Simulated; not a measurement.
# Tl2S (model cell, started as antifluorite): following an unstable mode, part 2 of 2

Wanted: the energy along a soft mode of Tl2S (model cell, started as antifluorite) and the structure at the end.

DFT LDA, scalar-relativistic, plane waves, PAW.

So far, highest frequency on the path or at a solved wavevector (cm⁻¹): step 2 (response at finite wavevector) 167. Also lowest frequency on the path (cm⁻¹): step 2 -63.8.

The structure was built from a prototype and need not be the compound's stable phase.

**3. The mode frozen in, largest atomic shift 0 Å**

The mode followed lies at q = (0, -0.5, -0.5) with frequency 63.8i cm⁻¹ and is 2-fold degenerate, the softest among the wavevectors solved. At small amplitude the distorted cell has space group no. 63 by a symmetry search on the positions. The undistorted cell that holds it gives the zero of energy on the same k mesh.

System of this step: Tl2S (model cell, started as antifluorite). It takes space group Fm-3m (No. 225, cubic). Conventional cell: a = 7.029 Å, b = 7.029 Å, c = 7.029 Å, α = 90.00°, β = 90.00°, γ = 90.00°. Nearest to S lie 8 Tl at 3.04 Å. Nearest to Tl lie 4 S at 3.04 Å. Farther neighbours and most contacts between anions are not listed.

The input, input.yaml:

```yaml
crystal:
  lattice:
    - [0.0, -3.5145152509, -3.5145152509]
    - [0.0, 3.5145152509, -3.5145152509]
    - [7.0290305018, 0.0, 0.0]
  atoms:
    - { symbol: S, position: [0.5, 0.5, 0.5] }
    - { symbol: S, position: [0.0, 1.0, 0.0] }
    - { symbol: Tl, position: [0.0, 0.5, 0.75] }
    - { symbol: Tl, position: [0.5, 0.0, 0.25] }
    - { symbol: Tl, position: [0.0, 0.5, 0.25] }
    - { symbol: Tl, position: [0.5, 0.0, 0.75] }
kpoints:
  mp_grid: { grid: [6, 6, 6] }
hamiltonian:
  xc: lda
scf:
  occupations: { method: gaussian, width: 0.01 }
output:
  forces: true
  stress: true
  eigenvalues: true
```

On the command line:

```
$ dft run input.yaml --threads 4 --pin off --max-ram 7168MiB --backend cpu --events-out ev --progress --plain --runs-dir out
```

Numbers of over 12 decimals in the logs are rounded to 6 here.

The log of the run:

```text
[...]
Crystal: 6 atoms, lattice volume = 173.643 Å³
Basis set: ecut = 420 eV, 3379 PW (Γ)
Bands: 39, of which v1, the nominal top of the filled ones, is band 32 counted from 1 (31 counted from 0)
Symmetry: 32 space group operations
[...]
k-points: 40 of 216
[...]
k-point 0: bands = [... 28 lower, 5.3410, 5.3454, 5.3454, 6.7997, 7.9164, 8.4464, 8.4464, 8.4503, ... 2 higher]
  k-point 1: bands = [... 28 lower, 5.2151, 5.2151, 5.4457, 6.7212, 8.0842, 8.5975, 8.5975, 8.9570, ... 2 higher]
  k-point 2: bands = [... 28 lower, 4.8991, 4.8991, 5.7257, 6.4684, 8.6282, 8.9937, 8.9937, 10.1661, ... 2 higher]
  k-point 39: bands = [... 28 lower, 6.5363, 6.5363, 6.5363, 6.5363, 8.2652, 8.2652, 8.9823, 8.9823, ... 2 higher]
[key lines of the parts left out:]
SCF converged after 7 iterations
Free energy (F): -46326.294122 eV
Fermi energy:    7.559020 eV
P = ⅓ Tr σ = 0.1162 GPa (1.162 kbar)
```

It took 5.6 s on 4 threads of AMD EPYC 7R43, shared host; peak memory 0.58 GiB; 18 s of CPU time.

This step gave:

```
pressure                         : 0.1162 GPa
gap on the k-mesh                : 0.1450 eV
energy from the undistorted cell : 0 meV/atom
```

The run ends at a pressure of 0.12 GPa.

**4. The mode frozen in, largest atomic shift 0.45 Å**

The atoms are moved along the unstable eigenvector, the largest shift by 0.45 Å, with the cell fixed.

input.yaml, the sections that differ from step 3:

```yaml
crystal:
  lattice:
    - [0.0, -3.5145152509, -3.5145152509]
    - [0.0, 3.5145152509, -3.5145152509]
    - [7.0290305018, 0.0, 0.0]
  atoms:
    - { symbol: S, position: [0.5640202087, 0.5640202087, 0.5] }
    - { symbol: S, position: [-0.0640202087, 0.9359797913, 0.0] }
    - { symbol: Tl, position: [0.0133958796, 0.4866041204, 0.75] }
    - { symbol: Tl, position: [0.4866041204, 0.0133958796, 0.25] }
    - { symbol: Tl, position: [0.0133958796, 0.4866041204, 0.25] }
    - { symbol: Tl, position: [0.4866041204, 0.0133958796, 0.75] }
# kpoints, hamiltonian, scf, output: as in step 3
```

The log of the run:

```text
[...]
Crystal: 6 atoms, lattice volume = 173.643 Å³
Basis set: ecut = 420 eV, 3379 PW (Γ)
Bands: 39, of which v1, the nominal top of the filled ones, is band 32 counted from 1 (31 counted from 0)
Symmetry: 8 space group operations
[...]
k-points: 52 of 216
[...]
k-point 0: bands = [... 28 lower, 5.3644, 5.4044, 5.8595, 6.7781, 6.8573, 8.1333, 8.5101, 9.9334, ... 3 higher]
  k-point 1: bands = [... 28 lower, 5.2858, 5.4617, 5.7230, 6.2979, 7.5886, 8.5606, 8.6516, 9.8929, ... 3 higher]
  k-point 2: bands = [... 28 lower, 4.9422, 5.3997, 5.6848, 6.0706, 8.5229, 9.0067, 9.3917, 9.8696, ... 3 higher]
  k-point 51: bands = [... 28 lower, 6.0521, 6.0521, 6.5236, 6.5236, 8.2051, 8.2051, 9.5903, 9.5903, ... 3 higher]
[key lines of the parts left out:]
SCF converged after 7 iterations
Free energy (F): -46326.348227 eV
Fermi energy:    7.363319 eV
P = ⅓ Tr σ = 0.2529 GPa (2.529 kbar)
```

Wall time 8.5 s (4 threads); peak memory 0.61 GiB.

This step gave:

| Quantity | Value |
| --- | --- |
| pressure | 0.2529 GPa |
| gap on the k-mesh | 0 eV |
| energy from the undistorted cell | -8.999 meV/atom |

The energy, extrapolated to zero smearing, is -9.00 meV/atom against the undistorted cell.

The run ends at a pressure of 0.25 GPa, with forces up to 0.17 eV/Å.

**5. Energy along the mode, all amplitudes (two of the runs are shown above)**

An imaginary frequency means negative curvature, so the energy should fall and then rise again as anharmonic terms take over.

This step gave:

```yaml
depth_at_the_lowest_point_sampled: 8.999 meV/atom
largest_atomic_shift_at_that_point: 0.45 Å
```

Table of energy from the parent by largest atomic shift:

```tsv
largest atomic shift (Å)	energy from the parent (meV/atom)
0.000	0
0.040	-0.18
0.080	-0.683
0.140	-1.86
0.220	-3.75
0.320	-6.67
0.450	-9.00
0.600	-6.14
```

Displacement at unit largest shift by atom:

```tsv
atom	x (Å)	y (Å)	z (Å)	size
S1	0.00	0.00	-1.00	1.00
S2	0.00	0.00	1.00	1.00
Tl3	0.00	-0.21	0.00	0.21
Tl4	0.00	0.21	0.00	0.21
Tl5	0.00	-0.21	0.00	0.21
Tl6	0.00	0.21	0.00	0.21
```

The lowest of the steps tried is at 0.45 Å, 9.00 meV/atom below the parent; the bottom of the well need not coincide with a step.

**6. Relaxation from the frozen mode**

Starting from the lowest point found, all atoms and the cell are let go, so that strain and other modes of the same symmetry can join in.

Edit input.yaml of step 4 so:

```diff
@@ -22 +22,6 @@
   eigenvalues: true
+relax:
+  adjacent_minimum: "off"
+  f_tol: 0.002
+  max_steps: 120
+  cell: { stress_tol: 0.03 }
```

The log of the run:

```text
[...]
Crystal: 6 atoms, lattice volume = 173.643 Å³
Basis set: ecut = 420 eV, 3379 PW (Γ)
Bands: 39, of which v1, the nominal top of the filled ones, is band 32 counted from 1 (31 counted from 0)
Symmetry: 8 space group operations
[...]
k-points: 52 of 216
[...]
SCF iter   1: F=—  HF=-46326.380329 eV  |F-HF|=—  |Δ(HF+E_count)|=         —  Δρ=6.49e-3  dr2=1.15e-1  ethr=1.77e-3  ⟨swp⟩=6.4  Hψ=7860  notcnv=0
[...]
SCF iter   7: F=-46326.348227 eV  HF=-46326.348227 eV  |F-HF|=9.43e-9  |Δ(HF+E_count)|=   9.35e-8  Δρ=3.81e-6  dr2=4.32e-8  ethr=1.56e-10  ⟨swp⟩=8.6  Hψ=7688  notcnv=0
SCF 1 converged in 7 iterations: F = -46326.348227 eV  dr2 = 4.32e-8
[...]
relax step   1: F+E_penalty+E_count = -46326.34822666 eV  Δ(F+E_penalty+E_count) = +0.000e0 eV  max|allowed force component| = 1.694e-1 eV/Å  Δτ_max = 0.0000 Å  P = +0.253 GPa  Ω = 173.643 Å³  (7 SCF iters, dr2 threshold 1.00e-7 eV, accepted)
Crystal: 6 atoms, lattice volume = 174.095 Å³
Basis set: ecut = 420 eV, 3403 PW (Γ)
[...]
SCF iter   5: F=-46326.360053 eV  HF=-46326.360053 eV  |F-HF|=1.30e-8  |Δ(HF+E_count)|=   9.62e-7  Δρ=9.65e-6  dr2=8.37e-8  ethr=9.37e-10  ⟨swp⟩=5.2  Hψ=8697  notcnv=0
SCF 2 converged in 5 iterations: F = -46326.360053 eV  dr2 = 8.37e-8
[...]
relax step   2: F+E_penalty+E_count = -46326.36005345 eV  Δ(F+E_penalty+E_count) = -1.183e-2 eV  max|allowed force component| = 5.597e-2 eV/Å  Δτ_max = 0.0543 Å  P = -0.239 GPa  Ω = 174.095 Å³  energy of the carried Pulay correction = -7.441e-5 eV  (5 SCF iters, dr2 threshold 6.00e-7 eV, accepted)
Crystal: 6 atoms, lattice volume = 173.491 Å³
Basis set: ecut = 420 eV, 3395 PW (Γ)
[...]
SCF iter   5: F=-46326.361930 eV  HF=-46326.361930 eV  |F-HF|=3.27e-9  |Δ(HF+E_count)|=   5.97e-8  Δρ=2.29e-6  dr2=7.95e-9  ethr=3.06e-10  ⟨swp⟩=5.1  Hψ=7432  notcnv=0
SCF 3 converged in 5 iterations: F = -46326.361930 eV  dr2 = 7.95e-9
relax step   3: F+E_penalty+E_count = -46326.36192980 eV  Δ(F+E_penalty+E_count) = -1.876e-3 eV  max|allowed force component| = 2.020e-3 eV/Å  Δτ_max = 0.0125 Å  P = -0.051 GPa  Ω = 173.491 Å³  energy of the carried Pulay correction = +2.498e-5 eV  (5 SCF iters, dr2 threshold 1.96e-7 eV, accepted)
[...]
relax step   4: F+E_penalty+E_count = -46326.36204749 eV  Δ(F+E_penalty+E_count) = -1.177e-4 eV  max|allowed force component| = 1.183e-3 eV/Å  Δτ_max = 0.0009 Å  P = -0.008 GPa  Ω = 173.234 Å³  energy of the carried Pulay correction = +6.735e-5 eV  (4 SCF iters, dr2 threshold 1.44e-8 eV, accepted)
[...]
relax step   5: F+E_penalty+E_count = -46326.36209009 eV  Δ(F+E_penalty+E_count) = -4.260e-5 eV  max|allowed force component| = 1.843e-3 eV/Å  Δτ_max = 0.0012 Å  P = +0.007 GPa  Ω = 173.120 Å³  energy of the carried Pulay correction = +8.626e-5 eV  (6 SCF iters, accepted)
[...]
SCF iter   5: F=-46326.361999 eV  HF=-46326.361999 eV  |F-HF|=0.00e0  |Δ(HF+E_count)|=  1.46e-11  Δρ=3.70e-8  dr2=4.66e-12  ethr=1.00e-12  ⟨swp⟩=5.0  Hψ=8797  notcnv=0
SCF 6 converged in 5 iterations: F = -46326.361999 eV  dr2 = 4.66e-12
relax step   6: F+E_penalty+E_count = -46326.36199918 eV  Δ(F+E_penalty+E_count) = +9.091e-5 eV  max|allowed force component| = 1.839e-3 eV/Å  Δτ_max = 0.0000 Å  P = +0.007 GPa  Ω = 173.120 Å³  stress off target by 1.42e-2 GPa  SCF on the basis re-selected at this cell (its energy is not comparable with the rows above)  (5 SCF iters)
basis re-selected at this cell: Δ(F+E_penalty+E_count) = +9.091e-5 eV, ΔP = +0.000 GPa vs the last step (what re-selecting the basis moved, of the pressure what is left beyond the Pulay correction that the steps carried, after the strain that the cell walked since its last selection, with what the two solves' SCF thresholds leave and, on support functions, any second-order correction that the steps lacked; it is no m [...]
SCF converged after 5 iterations
Free energy (F): -46326.361999 eV
[...]
Internal energy: -46326.361924 eV  (E = F + TS)
E sigma→0 (E₀):  -46326.361961 eV
Entropy (-TS):   -0.000075 eV (-0.013 meV/atom)
Fermi energy:    7.385463 eV
[...]
--- Forces (eV/Å), atoms counted from 1 ---
  atom   1  S      0.00000000     0.00000000    -0.00183919
  atom   2  S      0.00000000     0.00000000     0.00183919
  atom   3  Tl    -0.00000000     0.00059743     0.00000000
  atom   4  Tl     0.00000000    -0.00059743    -0.00000000
  atom   5  Tl     0.00000000     0.00059743     0.00000000
  atom   6  Tl    -0.00000000    -0.00059743    -0.00000000
  max |Σ_I F_I| component: 2.75e-17 eV/Å
--- Stress (GPa, compression-positive) ---
        0.014250       0.000000       0.000000
        0.000000       0.011481       0.000000
        0.000000       0.000000      -0.005452
  P = ⅓ Tr σ = 0.0068 GPa (0.068 kbar)
--- Band table (eV; the first three rows and the last of 52) ---
  k-point 0: bands = [... 28 lower, 5.4422, 5.4737, 5.8999, 6.7013, 6.8270, 8.1671, 8.5488, 10.1035, ... 3 higher]
  k-point 1: bands = [... 28 lower, 5.3352, 5.5410, 5.7678, 6.2728, 7.5445, 8.5917, 8.6819, 10.0464, ... 3 higher]
  k-point 2: bands = [... 28 lower, 4.9655, 5.4524, 5.7617, 6.0990, 8.5012, 9.0183, 9.3961, 9.9847, ... 3 higher]
  k-point 51: bands = [... 28 lower, 6.0708, 6.0708, 6.5623, 6.5623, 8.2329, 8.2329, 9.6773, 9.6773, ... 3 higher]
--- Relaxed structure (5 steps of the walk, 5 accepted, 1 SCFs on fresh bases) ---
  F+E_penalty+E_count = -46326.36199918 eV   max|allowed force component| = 1.839e-3 eV/Å   (the final SCF, on the basis selected at the relaxed cell)
  cell:  # Å, volume = 173.1197 Å³
    - [0.0, -3.525443, -3.496361]
    - [0.0, 3.525443, -3.496361]
    - [7.022416, 0.0, 0.0]
  atoms:
    - { symbol: S, position: [0.567561, 0.567561, 0.5] }
    - { symbol: S, position: [-0.067561, 0.932439, 0] }
    - { symbol: Tl, position: [0.019563, 0.480437, 0.750000] }
    - { symbol: Tl, position: [0.480437, 0.019563, 0.25] }
    - { symbol: Tl, position: [0.019563, 0.480437, 0.25] }
    - { symbol: Tl, position: [0.480437, 0.019563, 0.750000] }
```

The job ended after 54 s (4 threads; peak memory 0.61 GiB).

The steps of the relaxation:

```tsv
step	energy less that of the first step (eV)	largest force component (eV/Å)	pressure (GPa)	volume (Å³)
1	0.0000	0.1694	0.25	173.64
2	-0.0118	0.0560	-0.24	174.09
3	-0.0137	0.0020	-0.05	173.49
4	-0.0138	0.0012	-0.01	173.23
5	-0.0139	0.0018	0.01	173.12
6*	-0.0138	0.0018	0.01	173.12
```

Relaxation steps marked * repeat the geometry before them on a plane-wave basis chosen anew for their cell, so energy and pressure can jump there.

Forces are held to the 8 operations that the run works with; a distortion that breaks them can't arise in this run.

```tsv
conventional cell, symmetrised	before	after	change
a (Å)	7.029	7.051	+0.3 %
b (Å)	7.029	6.993	-0.5 %
c (Å)	7.029	7.022	-0.1 %
volume (Å³/atom)	28.94	28.85	-0.3 %
```

The atoms that moved most (Å, as changes of fractional coordinates times the final cell):

```tsv
atom	dx	dy	dz	length
Tl5	0.000	-0.043	0.000	0.043
Tl6	0.000	0.043	0.000	0.043
Tl3	0.000	-0.043	0.000	0.043
Tl4	0.000	0.043	0.000	0.043
S2	0.000	0.000	0.025	0.025
S1	0.000	0.000	-0.025	0.025
```

Final coordinates:

```cif
data_structure
_symmetry_space_group_name_H-M 'P 1'
_symmetry_Int_Tables_number 1
_cell_length_a 4.9652
_cell_length_b 4.9652
_cell_length_c 7.0224
_cell_angle_alpha 90.000
_cell_angle_beta 90.000
_cell_angle_gamma 90.475
_cell_volume 173.12
loop_
_atom_site_label
_atom_site_type_symbol
_atom_site_fract_x
_atom_site_fract_y
_atom_site_fract_z
_atom_site_occupancy
S1 S 0.56756 0.56756 0.50000 1
S2 S 0.93244 0.93244 0.00000 1
Tl3 Tl 0.01956 0.48044 0.75000 1
Tl4 Tl 0.48044 0.01956 0.25000 1
Tl5 Tl 0.01956 0.48044 0.25000 1
Tl6 Tl 0.48044 0.01956 0.75000 1
```

This step gave:

| Quantity | Value |
| --- | --- |
| pressure | 0.006760 GPa |
| volume per atom | 28.85 Å³ |

The distorted start has space group Cmcm; the relaxation ends in Cmcm.

**7. Modes of the new phase, k-mesh 6×6×6**

A relaxed structure may still be a saddle point, so its zone-centre modes are computed. No field response is asked, since the mesh shows no gap.

The input, input.yaml:

```yaml
crystal:
  lattice:
    - [0.0, -3.5254425741, -3.4963609708]
    - [0.0, 3.5254425741, -3.4963609708]
    - [7.0224163061, 0.0, 0.0]
  atoms:
    - { symbol: S, position: [0.5675613012, 0.5675613012, 0.5] }
    - { symbol: S, position: [-0.0675613012, 0.9324386988, 0.0] }
    - { symbol: Tl, position: [0.0195627696, 0.4804372304, 0.75] }
    - { symbol: Tl, position: [0.4804372304, 0.0195627696, 0.25] }
    - { symbol: Tl, position: [0.0195627696, 0.4804372304, 0.25] }
    - { symbol: Tl, position: [0.4804372304, 0.0195627696, 0.75] }
kpoints:
  mp_grid: { grid: [6, 6, 6] }
hamiltonian:
  xc: lda
scf:
  occupations: { method: gaussian, width: 0.01 }
output:
  eigenvalues: true
phonons:
  method: dfpt
```

The log of the run:

```text
[...]
Crystal: 6 atoms, lattice volume = 173.120 Å³
Basis set: ecut = 420 eV, 3387 PW (Γ), exchange–correlation on 72×72×96 points (8 copies of the dense FFT grid, shifted against one another)
Bands: 39, of which v1, the nominal top of the filled ones, is band 32 counted from 1 (31 counted from 0)
Symmetry: 8 space group operations
k-points: 112 of 216 (irreducible under 1 space group operation, time reversal used)
[...]
SCF iter   1: F=—  HF=-46326.393585 eV  |F-HF|=—  |Δ(HF+E_count)|=         —  Δρ=6.42e-3  dr2=1.12e-1  ethr=1.77e-3  ⟨swp⟩=6.4  Hψ=17032  notcnv=0
[...]
SCF iter   9: F=-46326.362003 eV  HF=-46326.362003 eV  |F-HF|=2.91e-11  |Δ(HF+E_count)|=    0.00e0  Δρ=3.64e-8  dr2=2.69e-12  ethr=1.00e-12  ⟨swp⟩=9.5  Hψ=22589  notcnv=0
SCF 1 converged in 9 iterations: F = -46326.362003 eV  dr2 = 2.69e-12
[...]
DFPT response loops at Γ: preconditioner auto → Kerker (q_TF=auto, 2.311 Å⁻¹) (partly filled bands, converged f_vac=0.053); β = 1.00, the filter's whole step (`scf.mixing.beta` (0.50) is not read by the response loops under this deck's `scf.mixing.preconditioner`; to damp them name `kerker` or `kerker_dos`, under which they read `scf.mixing.beta`, and type it under 1.00, their step now; both keys bind the ground state too); Broyden in place of MSR1
SCF converged after 9 iterations
Free energy (F): -46326.362003 eV
[...]
Internal energy: -46326.361927 eV  (E = F + TS)
E sigma→0 (E₀):  -46326.361965 eV
Entropy (-TS):   -0.000075 eV (-0.013 meV/atom)
Fermi energy:    7.385463 eV
[...]
--- Band table (eV; the first three rows and the last of 112) ---
  k-point 0: bands = [... 28 lower, 5.4422, 5.4737, 5.8999, 6.7013, 6.8270, 8.1671, 8.5488, 10.1035, ... 3 higher]
  k-point 1: bands = [... 28 lower, 5.3352, 5.5410, 5.7678, 6.2728, 7.5445, 8.5917, 8.6819, 10.0464, ... 3 higher]
  k-point 2: bands = [... 28 lower, 4.9655, 5.4524, 5.7617, 6.0990, 8.5012, 9.0183, 9.3961, 9.9847, ... 3 higher]
  k-point 111: bands = [... 28 lower, 6.0708, 6.0708, 6.5623, 6.5623, 8.2329, 8.2329, 9.6773, 9.6773, ... 3 higher]
--- Phonons (Γ-DFPT): 6 representative perturbations + reference, on 112 of 216 k-points (Σ response iterations 18) ---
  k mesh reduced under 1 symmetry operation, with k and −k counted as one. Each operation leaves every solved perturbation unchanged. A smaller set is not used because it would not reduce the number of displacements times k-points to solve
  ASR residual: 6.170e-5 → 0.000e0 eV/Å²; symmetrization residual: 1.234e-5 eV/Å²
  ASR residual per site (eV/Å²): 1.90e-5 1.90e-5 6.17e-5 6.17e-5 6.17e-5 6.17e-5
  Γ frequencies (cm⁻¹): -48.12 0.00 0.00 0.00 29.81 33.29 38.02 57.97 61.87 62.98 68.42 70.77 117.82 132.53 140.18 145.29 150.96 193.95
  non-analytic LO–TO correction: not included (Born effective charges unavailable; polar crystals: no LO–TO splitting at Γ)
```

Wall time 3.4 min (4 threads); peak memory 2.3 GiB; 11 min of CPU time.

This step gave:

| Quantity | Value |
| --- | --- |
| sum-rule residual before enforcement | 6.17e-5 eV/Å² |
| point group | mmm |
| highest optical mode at the zone centre (no LO-TO term) | 193.9 cm⁻¹ |
| lowest optical zone-centre mode | -48.12 cm⁻¹ |

Without the LO-TO term. Patterns of degenerate modes are one choice out of their space. The modes at Γ (shares of kinetic energy by element, %) (negative means imaginary):

```tsv
mode	frequency (cm⁻¹)	symmetry	S %	Tl %
1	-48.1	B1g	36	64
2	0.0	acoustic	7	93
3	0.0	acoustic	7	93
4	0.0	acoustic	7	93
5	29.8	B1u	1	99
6	33.3	B2g	0	100
7	38.0	Au	0	100
8	58.0	B1g	0	100
9	61.9	Ag	24	76
10	63.0	B2g	0	100
11	68.4	B3g	2	98
12	70.8	B2u	4	96
13	117.8	Ag	76	24
14	132.5	B1g	63	37
15	140.2	B2u	89	11
16	145.3	B1u	92	8
17	151.0	B3u	93	7
18	193.9	B3g	98	2
```

Displacements in mode 1 (-48.1 cm⁻¹), the largest set to 1:
```
S1   0.00 -1.00  0.00
S2   0.00  1.00  0.00
Tl3  0.19  0.00 -0.31
Tl4  0.19  0.00  0.31
Tl5 -0.19  0.00 -0.31
Tl6 -0.19  0.00  0.31
```

Displacements in mode 18 (193.9 cm⁻¹), the largest set to 1:
```
S1   1.00  0.00  0.00
S2  -1.00  0.00  0.00
Tl3  0.00  0.04  0.00
Tl4  0.00  0.04  0.00
Tl5  0.00 -0.04  0.00
Tl6  0.00 -0.04  0.00
```

Before it was imposed, the acoustic sum rule was missed by 6.2e-5 eV/Å². Small misses are needed for a sound result but don't prove that mesh and cutoff are converged. The lowest optical mode is imaginary, 48.1i cm⁻¹, so the energy falls along it.

**8. Results**

* unstable mode of the parent: q = (0, -0.5, -0.5), 64i cm⁻¹
* depth at the lowest point sampled: 9.00 meV/atom
* largest atomic shift at that point: 0.45 Å
* space group reached (within 0.01 Å): Cmcm
* energy gained over the parent (first relaxation, on the mesh of the frozen mode): 11.3 meV/atom
* volume per atom, phase reached: 28.9 Å³
* lowest optical zone-centre mode, phase reached: -48.1 cm⁻¹
* highest optical mode at the zone centre (no LO-TO term), phase reached: 194 cm⁻¹

**Reading.** Along this mode the structure falls into Cmcm, 11.3 meV/atom below the parent. At the parent's cell the well is 8.999 meV/atom deep on the steps tried, with its lowest point at a shift of 0.45 Å. Relaxing atoms and cell changes the gain by +2.31 meV/atom against the lowest step (energies at zero smearing). The new phase still has an imaginary mode at the zone centre of its cell, so it is a saddle point on the way to a lower structure. Of the 3 patterns followed to their end from this parent, this one ends 82.5 meV/atom above the lowest, Pmmn. Each path keeps the symmetry of its pattern, so a lower phase may lie along a pattern not tried. With no gap, or one that is small against the smearing, the frequencies hang on the k mesh and the smearing, most of all near Kohn anomalies. The program warns that the interpolation holds no quadrupole term, so branches close to Γ can be off in this crystal. In at least one run the field response is not settled by the k meshes in reach, so its dielectric tensor, Born charges and longitudinal modes are rough. The program warns that the k mesh may not settle the response. Spin-orbit coupling is left out, which can matter for the heavy elements here. The starting cell was built on a prototype and not taken from a measurement, so the phase need not exist.

[Logs are printed without paths, hosts, clocks, repeated set-up lines and the standing remarks that a program may print on its own settings, such as how far it seeks lower states.]

[Hosts, paths, dates, database ids (printed as entryN), source tags and the programs' standing remarks are cut or masked in the printed files.]
